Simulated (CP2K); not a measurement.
# Near-edge X-ray absorption of formylcyclopropane by TDDFT, part 2 of 3

Where do the core excitations of formylcyclopropane lie (C K edge), and which settings decide that?

CP2K 2026.2; core excitations of formylcyclopropane by linear-response TDDFT with core-valence separation.

So far. Step 2 (Geometry): The optimisation converged. Bond lengths (Å): O1–C2 1.228, C2–C3 1.480, C3–C4 1.532, C3–C5 1.534, C4–C5 1.488, C–H 1.088 to 1.118.

## Step 4: GW2X correction, C K edge

Level of this step: core excitations by linear-response TDDFT with core-valence separation, all-electron GAPW, PBEh(45%), GW2X correction of the core level (CP2K).

Changed: GW2X switched on. The orbitals of the earlier run with this functional and basis are copied in, so most of the SCF is skipped.

Input file run.inp:

```
&GLOBAL
  PROJECT mol
  RUN_TYPE ENERGY
  PRINT_LEVEL LOW
  PREFERRED_DIAG_LIBRARY SCALAPACK
&END GLOBAL
&FORCE_EVAL
  &DFT
    BASIS_SET_FILE_NAME EMSL_BASIS_SETS
    POTENTIAL_FILE_NAME POTENTIAL
    AUTO_BASIS RI_XAS MEDIUM
    CHARGE 0
    &MGRID
      CUTOFF 300
      REL_CUTOFF 50
      NGRIDS 5
    &END MGRID
    &QS
      METHOD GAPW
    &END QS
    &POISSON
      PERIODIC NONE
      PSOLVER WAVELET
    &END POISSON
    &SCF
      SCF_GUESS RESTART
      EPS_SCF 1.0E-07
      MAX_SCF 60
    &END SCF
    &XC
      &XC_FUNCTIONAL
        &HYB_GGA_XC_PBEH
          _BETA 0.45
        &END HYB_GGA_XC_PBEH
      &END XC_FUNCTIONAL
      &HF
        FRACTION 0.45
        &MEMORY
          MAX_MEMORY 4800
        &END MEMORY
      &END HF
    &END XC
    &XAS_TDP
      &DONOR_STATES
        DEFINE_EXCITED BY_INDEX
        ATOM_LIST 2 3 4
        STATE_TYPES 1s 1s 1s
        N_SEARCH 5
        LOCALIZE
      &END DONOR_STATES
      TAMM_DANCOFF T
      N_EXCITED 30
      GRID C 150 200
      &KERNEL
        RI_REGION 3
        &XC_FUNCTIONAL
          &HYB_GGA_XC_PBEH
            _BETA 0.45
          &END HYB_GGA_XC_PBEH
        &END XC_FUNCTIONAL
        &EXACT_EXCHANGE
          FRACTION 0.45
        &END EXACT_EXCHANGE
      &END KERNEL
      &GW2X
      &END GW2X
    &END XAS_TDP
    &LOCALIZE
    &END LOCALIZE
  &END DFT
  &SUBSYS
    &CELL
      ABC 12 12 12
      PERIODIC NONE
    &END CELL
    &TOPOLOGY
      &CENTER_COORDINATES
      &END CENTER_COORDINATES
    &END TOPOLOGY
    &COORD
      O     2.009371   -0.769677   -0.382265
      C     1.546186    0.225403    0.168263
      C     0.101757    0.514961    0.309217
      C    -0.853303   -0.674739    0.445296
      C    -0.831007    0.088487   -0.831461
      H     2.231139    0.989937    0.610023
      H    -0.149908    1.429196    0.845171
      H    -1.694473   -0.546466    1.124015
      H    -0.369170   -1.649843    0.455945
      H    -1.654925    0.762779   -1.058490
      H    -0.335668   -0.370040   -1.685714
    &END COORD
    &KIND O
      BASIS_SET aug-cc-pVDZ
      POTENTIAL ALL
    &END KIND
    &KIND C
      BASIS_SET aug-cc-pVDZ
      POTENTIAL ALL
    &END KIND
    &KIND H
      BASIS_SET aug-cc-pVDZ
      POTENTIAL ALL
    &END KIND
  &END SUBSYS
&END FORCE_EVAL
```

Run with:

```console
> OMP_NUM_THREADS=2 cp2k.psmp -i run.inp -o run.out
```

Numbers of over 12 decimals in the logs are rounded to 6 here.

What it wrote:

```text
 [... SCF ...]
 Total energy:                                              -230.999703
 [...]
  # Start of calculations for donor state of type 1s for atom   3 of kind C
    The following localized MO(s) have been associated with the donor state(s)
    based on the overlap with the components of a minimal STO basis:
                                             Spin   MO index     overlap(sum)
                                                1          3          0.98955
    The next best overlap for spin 1 is 0.00000 for MO with index    1
    Mulliken population analysis retricted to the associated MO(s) yields:
                                                  Spin  MO index     charge
                                                     1         3      0.989
    - GW2X correction for donor MO with spin  1 and MO index    3:
                             iteration                convergence (eV)
                                     1                       11.774631
                                     2                        1.620487
                                     3                        0.014139
                                     4                        0.000001
      Final GW2X shift for this donor MO (eV):   5.681351
    Calculations done:
    First singlet XAS excitation energy (eV):                288.493690
    Ionization potentials for XPS (GW2X):                    292.266325
  # Start of calculations for donor state of type 1s for atom   4 of kind C
    The following localized MO(s) have been associated with the donor state(s)
    based on the overlap with the components of a minimal STO basis:
                                             Spin   MO index     overlap(sum)
                                                1          5          0.99158
    The next best overlap for spin 1 is 0.00000 for MO with index    1
    Mulliken population analysis retricted to the associated MO(s) yields:
                                                  Spin  MO index     charge
                                                     1         5      0.991
    - GW2X correction for donor MO with spin  1 and MO index    5:
                             iteration                convergence (eV)
[...]
Final GW2X shift for this donor MO (eV):   5.906267
    Calculations done:
    First singlet XAS excitation energy (eV):                288.988878
    Ionization potentials for XPS (GW2X):                    292.360891
  # Computing the RI 3-center Exchange integrals for batch    2(/   2) of 1 atoms of kind: C
  # Start of calculations for donor state of type 1s for atom   2 of kind C
    The following localized MO(s) have been associated with the donor state(s)
    based on the overlap with the components of a minimal STO basis:
                                             Spin   MO index     overlap(sum)
                                                1          2          0.99351
    The next best overlap for spin 1 is 0.00000 for MO with index    1
    Mulliken population analysis retricted to the associated MO(s) yields:
                                                  Spin  MO index     charge
                                                     1         2      0.993
    - GW2X correction for donor MO with spin  1 and MO index    2:
                             iteration                convergence (eV)
[...]
2                        1.294365
                                     3                        0.008500
      Final GW2X shift for this donor MO (eV):   6.788555
    Calculations done:
    First singlet XAS excitation energy (eV):                288.428608
    Ionization potentials for XPS (GW2X):                    295.300646
  !===========================================================================!
  !     End of TDDFPT driven X-rays absorption spectroscopy calculations      !
  !===========================================================================!
 ENERGY| Total FORCE_EVAL ( QS ) energy [hartree]           -229.802102
```

Run time: 30 s. Hardware: 2 threads of Arm Neoverse V1, shared host; peak memory 1.6 GiB.

The closing ENERGY line (-229.802 Ha) differs from the SCF total energy (-231.000 Ha); it is printed after the GW2X step and isn't used here.

Against PBEh(45%) in aug-cc-pVDZ, the leading lines move by +6.79 eV (C2, to 288.43), +5.68 eV (C3, to 289.98) and +5.91 eV (C4, to 288.99).

```csv
atom,GW2X shift (eV),core ionisation energy (eV),leading line (eV),term value (eV)
C2,6.79,295.30,288.43,6.87
C3,5.68,292.27,289.98,2.29
C4,5.91,292.36,288.99,3.37
```

## Step 5: Another functional, C K edge

Changed: functional from PBEh(45%) to PBE.

Input file run.inp:

```
&GLOBAL
  PROJECT mol
  RUN_TYPE ENERGY
  PRINT_LEVEL LOW
  PREFERRED_DIAG_LIBRARY SCALAPACK
&END GLOBAL
&FORCE_EVAL
  &DFT
    BASIS_SET_FILE_NAME EMSL_BASIS_SETS
    POTENTIAL_FILE_NAME POTENTIAL
    AUTO_BASIS RI_XAS MEDIUM
    CHARGE 0
    &MGRID
      CUTOFF 300
      REL_CUTOFF 50
      NGRIDS 5
    &END MGRID
    &QS
      METHOD GAPW
    &END QS
    &POISSON
      PERIODIC NONE
      PSOLVER WAVELET
    &END POISSON
    &SCF
      SCF_GUESS ATOMIC
      EPS_SCF 1.0E-07
      MAX_SCF 60
    &END SCF
    &XC
      &XC_FUNCTIONAL
        &PBE
        &END PBE
      &END XC_FUNCTIONAL
    &END XC
    &XAS_TDP
      &DONOR_STATES
        DEFINE_EXCITED BY_INDEX
        ATOM_LIST 2 3 4
        STATE_TYPES 1s 1s 1s
        N_SEARCH 5
        LOCALIZE
      &END DONOR_STATES
      TAMM_DANCOFF T
      N_EXCITED 30
      GRID C 150 200
      &KERNEL
        RI_REGION 3
        &XC_FUNCTIONAL
          &PBE
          &END PBE
        &END XC_FUNCTIONAL
      &END KERNEL
    &END XAS_TDP
    &LOCALIZE
    &END LOCALIZE
  &END DFT
  &SUBSYS
    &CELL
      ABC 12 12 12
      PERIODIC NONE
    &END CELL
    &TOPOLOGY
      &CENTER_COORDINATES
      &END CENTER_COORDINATES
    &END TOPOLOGY
    &COORD
      O     2.009371   -0.769677   -0.382265
      C     1.546186    0.225403    0.168263
      C     0.101757    0.514961    0.309217
      C    -0.853303   -0.674739    0.445296
      C    -0.831007    0.088487   -0.831461
      H     2.231139    0.989937    0.610023
      H    -0.149908    1.429196    0.845171
      H    -1.694473   -0.546466    1.124015
      H    -0.369170   -1.649843    0.455945
      H    -1.654925    0.762779   -1.058490
      H    -0.335668   -0.370040   -1.685714
    &END COORD
    &KIND O
      BASIS_SET aug-cc-pVDZ
      POTENTIAL ALL
    &END KIND
    &KIND C
      BASIS_SET aug-cc-pVDZ
      POTENTIAL ALL
    &END KIND
    &KIND H
      BASIS_SET aug-cc-pVDZ
      POTENTIAL ALL
    &END KIND
  &END SUBSYS
&END FORCE_EVAL
```

What it wrote:

```text
 [... SCF ...]
 Total energy:                                              -230.962129
 [...]
  # Start of calculations for donor state of type 1s for atom   3 of kind C
    The following localized MO(s) have been associated with the donor state(s)
    based on the overlap with the components of a minimal STO basis:
                                             Spin   MO index     overlap(sum)
                                                1          3          0.98469
[...]
Mulliken population analysis retricted to the associated MO(s) yields:
                                                  Spin  MO index     charge
                                                     1         2      0.991
    Calculations done:
    First singlet XAS excitation energy (eV):                269.810392
  !===========================================================================!
  !     End of TDDFPT driven X-rays absorption spectroscopy calculations      !
  !===========================================================================!
 ENERGY| Total FORCE_EVAL ( QS ) energy [hartree]           -230.962129
```

Elapsed: 45 s, on 2 threads; peak memory 1 GiB.

Against PBEh(45%) in aug-cc-pVDZ, the leading lines move by -11.83 eV (C2, to 269.81), -14.76 eV (C3, to 269.54) and -15.18 eV (C4, to 267.90); the strength of C2's goes from 0.0679 to 0.0366. The next line of C2 over the strength cut lies 1.94 eV higher, against 4.79.

## Step 6: Another basis, C K edge

Changed: basis from aug-cc-pVDZ to 6-311G**.

Input file run.inp:

```
&GLOBAL
  PROJECT mol
  RUN_TYPE ENERGY
  PRINT_LEVEL LOW
  PREFERRED_DIAG_LIBRARY SCALAPACK
&END GLOBAL
&FORCE_EVAL
  &DFT
    BASIS_SET_FILE_NAME EMSL_BASIS_SETS
    POTENTIAL_FILE_NAME POTENTIAL
    AUTO_BASIS RI_XAS MEDIUM
    CHARGE 0
    &MGRID
      CUTOFF 300
      REL_CUTOFF 50
      NGRIDS 5
    &END MGRID
    &QS
      METHOD GAPW
    &END QS
    &POISSON
      PERIODIC NONE
      PSOLVER WAVELET
    &END POISSON
    &SCF
      SCF_GUESS ATOMIC
      EPS_SCF 1.0E-07
      MAX_SCF 60
    &END SCF
    &XC
      &XC_FUNCTIONAL
        &HYB_GGA_XC_PBEH
          _BETA 0.45
        &END HYB_GGA_XC_PBEH
      &END XC_FUNCTIONAL
      &HF
        FRACTION 0.45
        &MEMORY
          MAX_MEMORY 4800
        &END MEMORY
      &END HF
    &END XC
    &XAS_TDP
      &DONOR_STATES
        DEFINE_EXCITED BY_INDEX
        ATOM_LIST 2 3 4
        STATE_TYPES 1s 1s 1s
        N_SEARCH 5
        LOCALIZE
      &END DONOR_STATES
      TAMM_DANCOFF T
      N_EXCITED 30
      GRID C 150 200
      &KERNEL
        RI_REGION 3
        &XC_FUNCTIONAL
          &HYB_GGA_XC_PBEH
            _BETA 0.45
          &END HYB_GGA_XC_PBEH
        &END XC_FUNCTIONAL
        &EXACT_EXCHANGE
          FRACTION 0.45
        &END EXACT_EXCHANGE
      &END KERNEL
    &END XAS_TDP
    &LOCALIZE
    &END LOCALIZE
  &END DFT
  &SUBSYS
    &CELL
      ABC 12 12 12
      PERIODIC NONE
    &END CELL
    &TOPOLOGY
      &CENTER_COORDINATES
      &END CENTER_COORDINATES
    &END TOPOLOGY
    &COORD
      O     2.009371   -0.769677   -0.382265
      C     1.546186    0.225403    0.168263
      C     0.101757    0.514961    0.309217
      C    -0.853303   -0.674739    0.445296
      C    -0.831007    0.088487   -0.831461
      H     2.231139    0.989937    0.610023
      H    -0.149908    1.429196    0.845171
      H    -1.694473   -0.546466    1.124015
      H    -0.369170   -1.649843    0.455945
      H    -1.654925    0.762779   -1.058490
      H    -0.335668   -0.370040   -1.685714
    &END COORD
    &KIND O
      BASIS_SET 6-311G**
      POTENTIAL ALL
    &END KIND
    &KIND C
      BASIS_SET 6-311G**
      POTENTIAL ALL
    &END KIND
    &KIND H
      BASIS_SET 6-311G**
      POTENTIAL ALL
    &END KIND
  &END SUBSYS
&END FORCE_EVAL
```

What it wrote:

```text
 [... SCF ...]
 Total energy:                                              -231.024918
 [...]
  # Start of calculations for donor state of type 1s for atom   3 of kind C
    The following localized MO(s) have been associated with the donor state(s)
    based on the overlap with the components of a minimal STO basis:
                                             Spin   MO index     overlap(sum)
                                                1          3          0.99879
[...]
Mulliken population analysis retricted to the associated MO(s) yields:
                                                  Spin  MO index     charge
                                                     1         2      1.001
    Calculations done:
    First singlet XAS excitation energy (eV):                281.381527
  !===========================================================================!
  !     End of TDDFPT driven X-rays absorption spectroscopy calculations      !
  !===========================================================================!
 ENERGY| Total FORCE_EVAL ( QS ) energy [hartree]           -231.024918
```

Elapsed: 44 s, on 2 threads; peak memory 1.2 GiB; 71 s of CPU time.

Against PBEh(45%) in aug-cc-pVDZ, the leading lines move by -0.26 eV (C2, to 281.38), +0.25 eV (C3, to 284.55) and -0.15 eV (C4, to 282.93). The next line of C2 over the strength cut lies 5.33 eV higher, against 4.79.

```csv
atom,energy (eV),states,"strength, one atom"
"C2 (bonded to C, O and H)",281.38,1,0.0700
,286.71,1,0.0251
,288.37,1,0.0017
,288.85,1,0.0062
C3 (bonded to 3 C and H),284.55,1,0.0228
,285.91,1,0.0529
,286.24,1,0.0116
,287.26,1,0.0017
"C4 (bonded to 2 C and 2 H), 2 alike",282.93,1,0.0256
,284.70,1,0.0191
,285.40,1,0.0164
,285.92,1,0.0199
```

[end of part 2 of 3]

[Banner, clock and machine lines of the logs are left out without a mark of their own.]

[Logs are printed without paths, hosts, clocks, repeated set-up lines and the standing remarks that a program may print on its own settings, such as how far it seeks lower states.]

[Hosts, paths, dates, database ids (printed as entryN), source tags and the programs' standing remarks are cut or masked in the printed files.]
